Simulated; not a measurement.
## 3-layer Cl-GeGe-Cl chair (AA) in a perpendicular field

Aim: how the 3-layer Cl-GeGe-Cl chair (AA) screens a field along its normal, and what the field does to its bands. A positive field points along +c.

Main program and level: unnamed code; plane-wave DFT, PBE-D3(BJ), built-in PAW, in the first sound run; inputs show where later runs differ.

This is a report of a sequence of runs, with most program output left out.

## 1. Set-up

The cell holds 12 atoms: 6 Cl and 6 Ge. Its edges and angles: a = 3.960 Å, b = 3.960 Å, c = 74.820 Å, α = 90.0°, β = 90.0°, γ = 120.0°. Regions: layer 1: Cl-GeGe-Cl chair, 4 atoms (2 Cl and 2 Ge); layer 2: Cl-GeGe-Cl chair, 4 atoms (2 Cl and 2 Ge); layer 3: Cl-GeGe-Cl chair, 4 atoms (2 Cl and 2 Ge). Vacuum lies along c.

## 2. Relaxation

The starting cell is a guess, so the in-plane lattice and the atoms are relaxed first, with the slab cut off from its images along the normal.

input.yaml reads:

```yaml
crystal:
  lattice:
    - [3.96, 0.0, 0.0]
    - [-1.98, 3.429460599, 0.0]
    - [0.0, 0.0, 74.8200000003]
  atoms:
    - { symbol: Cl, position: [0.6666666667, 0.3333333333, 0.3535151029] }
    - { symbol: Ge, position: [0.6666666667, 0.3333333333, 0.3831863138] }
    - { symbol: Ge, position: [0.3333333333, 0.6666666667, 0.3938786421] }
    - { symbol: Cl, position: [0.3333333333, 0.6666666667, 0.423549853] }
    - { symbol: Cl, position: [0.6666666667, 0.3333333333, 0.464982625] }
    - { symbol: Ge, position: [0.6666666667, 0.3333333333, 0.4946538359] }
    - { symbol: Ge, position: [0.3333333333, 0.6666666667, 0.5053461641] }
    - { symbol: Cl, position: [0.3333333333, 0.6666666667, 0.535017375] }
    - { symbol: Cl, position: [0.6666666667, 0.3333333333, 0.576450147] }
    - { symbol: Ge, position: [0.6666666667, 0.3333333333, 0.6061213579] }
    - { symbol: Ge, position: [0.3333333333, 0.6666666667, 0.6168136862] }
    - { symbol: Cl, position: [0.3333333333, 0.6666666667, 0.6464848971] }
  periodic: [true, true, false]
kpoints:
  mp_grid: { grid: [12, 12, 1] }
hamiltonian:
  xc: pbe
  dispersion: d3bj
scf:
  occupations: { method: fermi_dirac, width: 0.05 }
  convergence: { dr2_threshold: 1.0e-09 }
relax:
  f_tol: 0.004
  max_steps: 90
  cell: {}
output:
  write_potential: true
  write_density: true
  volumetric_format: npy
```

The run is started by

```bash
$ dft run input.yaml --threads 4 --pin off --max-ram 12288MiB --backend cpu --events-out ev --progress --plain --runs-dir out
```

Elapsed: 4.6 min, on 4 threads of Arm Neoverse V1, shared host; peak memory 3 GiB.

Step by step:

| step | energy less that of the first step (eV) | largest force component (eV/Å) | volume (Å³) |
| --- | --- | --- | --- |
| 1 | 0.0000 | 0.7397 | 1016.11 |
| 2 | -0.3415 | 0.4026 | 1095.74 |
| 3 | -0.4241 | 0.1076 | 1123.03 |
| 4 | -0.4419 | 0.0242 | 1115.79 |
| 5 | -0.4507 | 0.0304 | 1110.26 |
| 6 | -0.4510 | 0.0055 | 1112.13 |
| 7 | -0.4510 | 0.0014 | 1112.85 |
| 8* | -0.4551 | 0.0014 | 1112.85 |
| 9 | -0.4551 | 0.0010 | 1113.91 |
| 10* | -0.4551 | 0.0010 | 1113.91 |

Relaxation steps marked * repeat the geometry before them on a plane-wave basis chosen anew for their cell, so energy and pressure can jump there.

Forces are held to the 12 operations that the run works with; a distortion that breaks them can't arise in this run.

| cell as run | before | after | change |
| --- | --- | --- | --- |
| a (Å) | 3.960 | 4.146 | +4.7 % |
| b (Å) | 3.960 | 4.146 | +4.7 % |

The atoms that moved most (Å, along periodic axes as changes of fractional coordinates times the final cell, across vacuum about the mean position):

| atom | dx | dy | dz | length |
| --- | --- | --- | --- | --- |
| Cl12 | 0.000 | 0.000 | -0.589 | 0.589 |
| Cl1 | 0.000 | 0.000 | 0.589 | 0.589 |
| Ge2 | 0.000 | 0.000 | 0.548 | 0.548 |
| Ge11 | 0.000 | 0.000 | -0.548 | 0.548 |
| Ge10 | 0.000 | 0.000 | -0.440 | 0.440 |
| Ge3 | 0.000 | 0.000 | 0.440 | 0.440 |
| Cl4 | 0.000 | 0.000 | 0.398 | 0.398 |
| Cl9 | 0.000 | 0.000 | -0.398 | 0.398 |

Numbers from this step:

```yaml
energy_at_zero_smearing: -32255.5883 eV
```

The lattice constant a goes from 3.960 to 4.146 Å.

## 3. Atoms held, field 0, start network

A sawtooth potential applies the field, turning back in the middle of the vacuum. With the dipole correction the typed value is the field outside the slab. The induced dipole is small, so the SCF threshold is tight.

The cell differs from the one that the last finished run ended in (c 74.820 → 38.742 Å).

input.yaml reads:

```yaml
crystal:
  lattice:
    - [4.1462144274, 0.0, 0.0]
    - [-2.0731072137, 3.5907270237, 0.0]
    - [0.0, 0.0, 38.7421964355]
  atoms:
    - { symbol: Cl, position: [0.6666666667, 0.3333333333, 0.2323048466] }
    - { symbol: Ge, position: [0.6666666667, 0.3333333333, 0.2885457416] }
    - { symbol: Ge, position: [0.3333333333, 0.6666666667, 0.3064016071] }
    - { symbol: Cl, position: [0.3333333333, 0.6666666667, 0.3626342423] }
    - { symbol: Cl, position: [0.6666666667, 0.3333333333, 0.4348558793] }
    - { symbol: Ge, position: [0.6666666667, 0.3333333333, 0.4910887241] }
    - { symbol: Ge, position: [0.3333333333, 0.6666666667, 0.5089112759] }
    - { symbol: Cl, position: [0.3333333333, 0.6666666667, 0.5651441207] }
    - { symbol: Cl, position: [0.6666666667, 0.3333333333, 0.6373657577] }
    - { symbol: Ge, position: [0.6666666667, 0.3333333333, 0.6935983929] }
    - { symbol: Ge, position: [0.3333333333, 0.6666666667, 0.7114542584] }
    - { symbol: Cl, position: [0.3333333333, 0.6666666667, 0.7676951534] }
kpoints:
  mp_grid: { grid: [12, 12, 1] }
  band_path:
    path: [[0, 0, 0], [0.5, 0, 0], [0.33333333, 0.33333333, 0], [0, 0, 0]]
    npoints: 16
hamiltonian:
  xc: pbe
  dispersion: d3bj
scf:
  occupations: { method: fermi_dirac, width: 0.02585 }
  convergence: { dr2_threshold: 1.0e-10 }
efield:
  axis: 3
  dipole_correction: true
  ramp_position: 0.97
  ramp_width: 0.06
  amplitude: 0
output:
  dos: { projected: true, e_range: [-6, 5] }
  bader: true
  write_potential: true
  write_density: true
  volumetric_format: npy
  elf: true
```

The job ended after 1.8 min (4 threads; peak memory 2.2 GiB).

This step gave:

```yaml
energy_at_zero_smearing: -32255.5898 eV
dipole_along_the_normal: 7.04e-7 e·Å
gap_along_the_path: 0.1392 eV
smallest_direct_gap_along_the_path: 0.1392 eV
ionisation_energy_upper_face: 6.158 eV
electron_affinity_upper_face: 6.019 eV
gap_the_smaller_of_path_and_mesh: 0.1392 eV
```

Running mean over a fixed 2.7 Å (it still follows the layers) of the planar mean; the ramp of the sawtooth is left out. The electron's electrostatic potential energy less the Fermi level by z:

| z (Å) | electron's electrostatic potential energy less the Fermi level (eV) |
| --- | --- |
| 4 | 6.08 |
| 5 | 6.08 |
| 6 | 6.07 |
| 7 | 5.74 |
| 8 | 3.32 |
| 9 | 1.77 |
| 10 | -1.43 |
| 11 | -3.88 |
| 12 | -3.97 |
| 13 | -1.61 |
| 14 | 1.61 |
| 15 | 2.58 |
| 16 | 2.52 |
| 17 | 1.38 |
| 18 | -1.95 |
| 19 | -4.13 |
| 20 | -3.71 |
| 21 | -1.09 |
| 22 | 1.88 |
| 23 | 2.64 |
| 24 | 2.43 |
| 25 | 0.962 |
| 26 | -2.40 |
| 27 | -4.32 |
| 28 | -3.41 |
| 29 | -0.511 |
| 30 | 2.17 |
| 31 | 4.01 |
| 32 | 5.95 |
| 33 | 6.08 |
| 34 | 6.08 |
| 35 | 6.08 |

The density of states has structure finer than the step of the table below, so its rows give means over 0.2 eV, whole bins alone (the curve runs from -6 to 2.05 eV). Peaks (eV: height): -4.29: 22.3, -4.10: 24.1, -2.86: 25.3, -2.69: 26.3, -2.47: 32.1, -2.39: 33.1, -2.33: 33.8.

The density of states by energy, zero at the Fermi level of the run, which the smearing sets inside the gap; means over each step:

| energy (eV) | density of states (states/eV a cell) |
| --- | --- |
| -5.8 | 0.725 |
| -5.6 | 0 |
| -5.4 | 0 |
| -5.2 | 0 |
| -5.0 | 0 |
| -4.8 | 0 |
| -4.6 | 0.389 |
| -4.4 | 11.3 |
| -4.2 | 12.9 |
| -4.0 | 16.1 |
| -3.8 | 13.5 |
| -3.6 | 9.45 |
| -3.4 | 8.39 |
| -3.2 | 8.19 |
| -3.0 | 10.2 |
| -2.8 | 15.2 |
| -2.6 | 23.9 |
| -2.4 | 29.9 |
| -2.2 | 10.6 |
| -2.0 | 3.21 |
| -1.8 | 3.29 |
| -1.6 | 4.85 |
| -1.4 | 5.03 |
| -1.2 | 5.96 |
| -1.0 | 6.55 |
| -0.8 | 3.81 |
| -0.6 | 2.68 |
| -0.4 | 2.03 |
| -0.2 | 1.33 |
| 0.0 | 0.0257 |
| 0.2 | 0.0354 |
| 0.4 | 0.0920 |
| 0.6 | 0.148 |
| 0.8 | 0.205 |
| 1.0 | 0.312 |
| 1.2 | 0.486 |
| 1.4 | 1.66 |
| 1.6 | 3.37 |
| 1.8 | 5.33 |

Projected DOS per atom over height of the atomic layer and energy from the Fermi level. Layers: Cl Ge Ge Cl Cl Ge Ge Cl Cl Ge Ge Cl from below.

Ten even steps from '_' (0.00 states/eV) to '@' (4.49 states/eV), each cell a mean:
```
__....____....____....__
________________________
________________________
________________________
________________________
________________________
________________________
________________________
........................
..____....____....____..
________________________
::____::--____--::____::
@@____@@@@____@@@@____@@
==____====____====____==
........................
::....::::....::::....::
--::::----....----::::--
......::::....::::......
________________________
________________________
________________________
________________________
```
Columns: height of the atomic layer (Å) from 9 to 29.7 (not evenly spaced); rows upwards: energy from the Fermi level (eV) from -5.96 to 2.05.

The electronic bands at the labelled points (eV, zero at the Fermi level of the run, which the smearing sets inside the gap):

| point | band 60 | band 61 | band 62 | band 63 | band 64 | band 65 | band 66 | band 67 |
| --- | --- | --- | --- | --- | --- | --- | --- | --- |
| Γ | -0.10 | -0.10 | -0.08 | -0.08 | 0.06 | 0.08 | 0.08 | 1.74 |
| halfway | -1.95 | -0.72 | -0.67 | -0.62 | 1.68 | 1.72 | 1.75 | 2.36 |
| M | -2.34 | -1.08 | -1.00 | -0.94 | 1.28 | 1.33 | 1.37 | 3.21 |
| halfway | -2.37 | -1.61 | -1.50 | -1.42 | 2.69 | 2.78 | 2.86 | 3.49 |
| K | -2.35 | -1.93 | -1.79 | -1.68 | 3.51 | 3.51 | 3.64 | 3.64 |
| halfway | -2.01 | -1.13 | -1.06 | -0.99 | 2.51 | 2.56 | 2.60 | 2.90 |
| Γ | -0.10 | -0.10 | -0.08 | -0.08 | 0.06 | 0.08 | 0.08 | 1.74 |

ELF in the ca plane at fractional y = 0.333, with atoms of Cl and Ge within 0.2 Å of it. It is the smooth field of the valence electrons, not physical close to the nuclei.

Values, 6 rows by 16 columns, each cell a mean:
```
0.00 0.00 0.00 0.00 0.01 0.22 0.79 0.76 0.33 0.50 0.34 0.11 0.21 0.13 0.80 0.70
0.00 0.00 0.00 0.00 0.01 0.31 0.78 0.65 0.38 0.14 0.30 0.01 0.01 0.30 0.74 0.68
0.00 0.00 0.00 0.00 0.01 0.29 0.82 0.74 0.38 0.21 0.31 0.02 0.02 0.27 0.81 0.74
0.00 0.00 0.00 0.00 0.00 0.17 0.70 0.67 0.28 0.58 0.34 0.20 0.36 0.09 0.71 0.59
0.00 0.00 0.00 0.00 0.00 0.01 0.09 0.09 0.11 0.50 0.30 0.47 0.73 0.12 0.08 0.07
0.00 0.00 0.00 0.00 0.00 0.04 0.24 0.22 0.14 0.55 0.31 0.42 0.68 0.10 0.23 0.19
```
Columns run along c (16.0 Å, from fractional 0.05 to 0.47 of the cell), rows up along a (4.1 Å). Atoms in or near the plane, at fractional coordinates: Cl at (0.23, 0.67), Ge at (0.29, 0.67), Cl at (0.43, 0.67).

Electrostatic potential energy in the ca plane at fractional y = 0.333, with atoms of Cl and Ge within 0.2 Å of it. With pseudopotentials it is smooth inside the atoms' cores, unlike the true potential.

Values in eV, 6 rows by 16 columns, each cell a mean:
```
  6   6   6   6   6   5  -1  -5  -4 -12   0   4   5   5  -3  -4
  6   6   6   6   6   4 -25 -35 -20 -37  -5   4   5   4 -31 -30
  6   6   6   6   6   5 -19 -29 -16 -32  -3   4   5   4 -25 -24
  6   6   6   6   6   5   3   1  -1  -6   1   4   5   5   2   1
  6   6   6   6   6   6   6   5   3  -1   0   3   4   5   5   5
  6   6   6   6   6   6   5   5   3   0   0   3   4   5   5   4
```
Columns run along c (16.0 Å, from fractional 0.05 to 0.47 of the cell; values clipped at the 3rd and 97th percentile), rows up along a (4.1 Å). Atoms in or near the plane, at fractional coordinates: Cl at (0.23, 0.67), Ge at (0.29, 0.67), Cl at (0.43, 0.67).

Valence density in the ca plane at fractional y = 0.333, with atoms of Cl and Ge within 0.2 Å of it. It is the smooth field of the valence electrons, not physical close to the nuclei.

Ten steps, logarithmic in the rise over the least value, from '0' (0 e/Å³) to '9' (39 e/Å³), each cell a mean:
```
00000000000000000011100011110000000000001110
00000000000000000123221123210000000000023321
00000000000000001233332258621000000000133332
00000000000000001231332379831000000000132132
00000000000000000233321257520000000000133332
00000000000000000122211122210000000000012221
00000000000000000011100001110000000000001100
00000000000000000000000000000000000000000000
00000000000000000000000000000000000000000000
00000000000000000000000000000000000000000000
00000000000000000000000000100000000000000000
```
Columns run along c (16.0 Å, from fractional 0.05 to 0.47 of the cell), rows up along a (4.1 Å). Atoms in or near the plane, at fractional coordinates: Cl at (0.23, 0.67), Ge at (0.29, 0.67), Cl at (0.43, 0.67).

The gap is 0.14 eV, with the valence edge 6.16 eV and the conduction edge 6.02 eV under the upper vacuum level.

## 4. Atoms held, field 0.1 V/Å

input.yaml: that of step 3 with these lines changed.

```diff
@@ -32,8 +32,6 @@
   dipole_correction: true
-  ramp_position: 0.97
-  ramp_width: 0.06
-  amplitude: 0
+  ramp_position: 0.967
+  ramp_width: 0.0661
+  amplitude: 0.1
 output:
-  dos: { projected: true, e_range: [-6, 5] }
-  bader: true
   write_potential: true
@@ -41,2 +39 @@
   volumetric_format: npy
-  elf: true
```

It took 74 s on 4 threads; peak memory 2 GiB; 4.9 min of CPU time.

The dipole is 0.166 e·Å, and the gap 0.042 eV.

## 5. Atoms held, field -0.1 V/Å

input.yaml: that of step 4 with these lines changed.

```diff
@@ -34,3 +34,3 @@
   ramp_width: 0.0661
-  amplitude: 0.1
+  amplitude: -0.1
 output:
```

The job ended after 74 s (4 threads; peak memory 2 GiB).

The dipole is -0.166 e·Å, and the gap 0.042 eV.

## 6. Atoms held, field 0.2 V/Å

input.yaml: that of step 5 with these lines changed.

```diff
@@ -34,3 +34,3 @@
   ramp_width: 0.0661
-  amplitude: -0.1
+  amplitude: 0.2
 output:
```

It took 77 s on 4 threads; peak memory 2 GiB; 4.9 min of CPU time.

The dipole is 0.335 e·Å.

## 7. Atoms held, field -0.2 V/Å

input.yaml: that of step 6 with these lines changed.

```diff
@@ -34,3 +34,3 @@
   ramp_width: 0.0661
-  amplitude: 0.2
+  amplitude: -0.2
 output:
```

Wall time 75 s (4 threads); peak memory 2 GiB; 4.9 min of CPU time.

The dipole is -0.335 e·Å.

## 8. Atoms held, field 0.35 V/Å

input.yaml: that of step 7 with these lines changed.

```diff
@@ -32,6 +32,8 @@
   dipole_correction: true
-  ramp_position: 0.967
-  ramp_width: 0.0661
-  amplitude: -0.2
+  ramp_position: 0.9518
+  ramp_width: 0.0963
+  amplitude: 0.35
 output:
+  dos: { projected: true, e_range: [-6, 5] }
+  bader: true
   write_potential: true
@@ -39 +41,2 @@
   volumetric_format: npy
+  elf: true
```

The job ended after 1.9 min (4 threads; peak memory 2.2 GiB).

The dipole is 0.570 e·Å.

## 9. Response, atoms held

This step: plane-wave DFT, PBE-D3(BJ), built-in PAW; response to a field along the normal, atoms held.

The dipoles give the slope, and the difference of two potentials shows where the field is screened.

Numbers from this step:

```yaml
equivalent_conductor_thickness_p_eps_0ae: 20.16 Å
distance_between_the_outer_atoms: 20.74 Å
```

Table of dipole of the cell by applied field:

| applied field (V/Å) | dipole of the cell (e·Å) |
| --- | --- |
| -0.200 | -0.335 |
| -0.100 | -0.166 |
| 0.000 | 7.0e-7 |
| 0.100 | 0.166 |
| 0.200 | 0.335 |
| 0.350 | 0.570 |

Local field over the applied field, running mean. From the potentials at -0.1 and 0.1 V/Å; running mean over 2.5 Å. The local field over applied field by z:

| z (Å) | local field over applied field |
| --- | --- |
| 5 | 0.999 |
| 6 | 0.991 |
| 7 | 0.903 |
| 8 | 0.619 |
| 9 | 0.330 |
| 10 | 0.206 |
| 11 | 0.127 |
| 12 | 0.0481 |
| 13 | 0.0403 |
| 14 | 0.0844 |
| 15 | 0.137 |
| 16 | 0.136 |
| 17 | 0.0847 |
| 18 | 0.0525 |
| 19 | 0.0395 |
| 20 | 0.0390 |
| 21 | 0.0592 |
| 22 | 0.0981 |
| 23 | 0.142 |
| 24 | 0.128 |
| 25 | 0.0708 |
| 26 | 0.0322 |
| 27 | 0.0708 |
| 28 | 0.145 |
| 29 | 0.226 |
| 30 | 0.392 |
| 31 | 0.701 |
| 32 | 0.944 |
| 33 | 0.995 |
| 34 | 1.000 |

The induced electron density oscillates, so the rows of the table below give means over windows of 1 Å about each position, cut where the curve ends. Its maxima inside the range that stand out by 2 % of the span (Å: e/Å³ per V/Å): 8.3: 0.00386, 9.5: 2.6e-4, 11.0: 0.00249, 13.1: 2.3e-4, 13.9: 1.1e-4, 16.2: 0.00104, 18.8: 7.7e-4, 20.8: 3.1e-4, 24.0: 0.00108, 25.1: 1.5e-4, 26.5: 9.1e-4, 28.7: 0.00116, 29.6: 2.4e-5. Its minima: 9.2: -2.4e-5, 10.0: -0.00116, 12.2: -9.1e-4, 13.6: -1.5e-4, 14.8: -0.00108, 17.9: -3.1e-4, 19.9: -7.7e-4, 22.5: -0.00104, 24.8: -1.1e-4, 25.7: -2.3e-4, 27.7: -0.00249, 29.3: -2.6e-4, 30.4: -0.00386.

Electrons, planar mean, per unit field. Induced electron density against z; means over each step:

| z (Å) | induced electron density (e/Å³ per V/Å) |
| --- | --- |
| 5 | 2.9e-6 |
| 6 | 4.5e-5 |
| 7 | 5.5e-4 |
| 8 | 0.00295 |
| 9 | 1.0e-3 |
| 10 | -6.2e-4 |
| 11 | 0.00169 |
| 12 | -3.9e-4 |
| 13 | 4.3e-5 |
| 14 | -2.1e-4 |
| 15 | -7.0e-4 |
| 16 | 7.4e-4 |
| 17 | 1.5e-4 |
| 18 | -1.1e-4 |
| 19 | 4.3e-4 |
| 20 | -4.7e-4 |
| 21 | 1.4e-4 |
| 22 | -3.7e-4 |
| 23 | -4.6e-4 |
| 24 | 8.2e-4 |
| 25 | 4.8e-5 |
| 26 | 1.3e-4 |
| 27 | -1.4e-4 |
| 28 | -0.00121 |
| 29 | 4.6e-4 |
| 30 | -0.00190 |
| 31 | -0.00228 |
| 32 | -3.0e-4 |
| 33 | -2.3e-5 |
| 34 | -1.6e-6 |

The smaller of the gaps on the path and on the k-mesh, counted as 0 under 0.03 eV. The gap by applied field:

| applied field (V/Å) | gap (eV) |
| --- | --- |
| -0.200 | 0 |
| -0.100 | 0.0424 |
| 0.000 | 0.139 |
| 0.100 | 0.0424 |
| 0.200 | 0 |
| 0.350 | 0 |

By hand: between -0.1 and 0.1 V/Å the dipole changes by 0.3317 e·Å, a slope of 1.658 e·Å²/V. A perfect conductor of thickness t has p = ε₀AEt, so t = 180.95 × 1.658 / 14.888 = 20.16 Å (e/ε₀ = 180.95 V·Å, A in Å²).

The induced dipole is that of a conductor 20.16 Å thick.

## 10. With spin-orbit coupling

This step: plane-wave DFT, PBE, fully relativistic PAW with spin-orbit coupling.

Heavy atoms split their bands by spin-orbit coupling, so this run uses fully relativistic files and two-component states.

input.yaml: that of step 8 with these lines changed.

```diff
@@ -20,11 +20,12 @@
   mp_grid: { grid: [12, 12, 1] }
-  band_path:
-    path: [[0, 0, 0], [0.5, 0, 0], [0.33333333, 0.33333333, 0], [0, 0, 0]]
-    npoints: 16
+  band_path: { path: [[0, 0, 0], [0.12, 0, 0]], npoints: 24 }
 hamiltonian:
   xc: pbe
-  dispersion: d3bj
+  pseudopotentials: { kind: paw_fr }
+magnetization:
+  noncollinear: true
+  spin_orbit: true
 scf:
   occupations: { method: fermi_dirac, width: 0.02585 }
-  convergence: { dr2_threshold: 1.0e-10 }
+  convergence: { dr2_threshold: 1.0e-09 }
 efield:
@@ -32,8 +33,6 @@
   dipole_correction: true
-  ramp_position: 0.9518
-  ramp_width: 0.0963
-  amplitude: 0.35
+  ramp_position: 0.97
+  ramp_width: 0.06
+  amplitude: 0
 output:
-  dos: { projected: true, e_range: [-6, 5] }
-  bader: true
   write_potential: true
@@ -41,2 +40 @@
   volumetric_format: npy
-  elf: true
```

Elapsed: 9 min, on 4 threads; peak memory 7.1 GiB; 36 min of CPU time.

This step gave:

- energy at zero smearing: -32254.1557 eV
- dipole along the normal: -1.40e-5 e·Å
- gap along the path: 0.05715 eV
- smallest direct gap along the path: 0.05715 eV
- ionisation energy, upper face: 6.072 eV
- electron affinity, upper face: 6.015 eV
- gap, the smaller of path and mesh: 0.05715 eV

(Part 1 of 2 ends here.)

[Logs are printed without paths, hosts, clocks, repeated set-up lines and the standing remarks that a program may print on its own settings, such as how far it seeks lower states.]

[Hosts, paths, dates, database ids (printed as entryN), source tags and the programs' standing remarks are cut or masked in the printed files.]

[Maps of the electrostatic potential energy from the program leave out the sawtooth potential of an applied field or a dipole correction, so their vacuum need not be flat; planar profiles and work functions include it.]

[The density of states shown here was stored with 400 of the rows of the run's finer table, so its peaks can read low, often by over a quarter, or be missed, and its means over a window can be off by a tenth or more.]
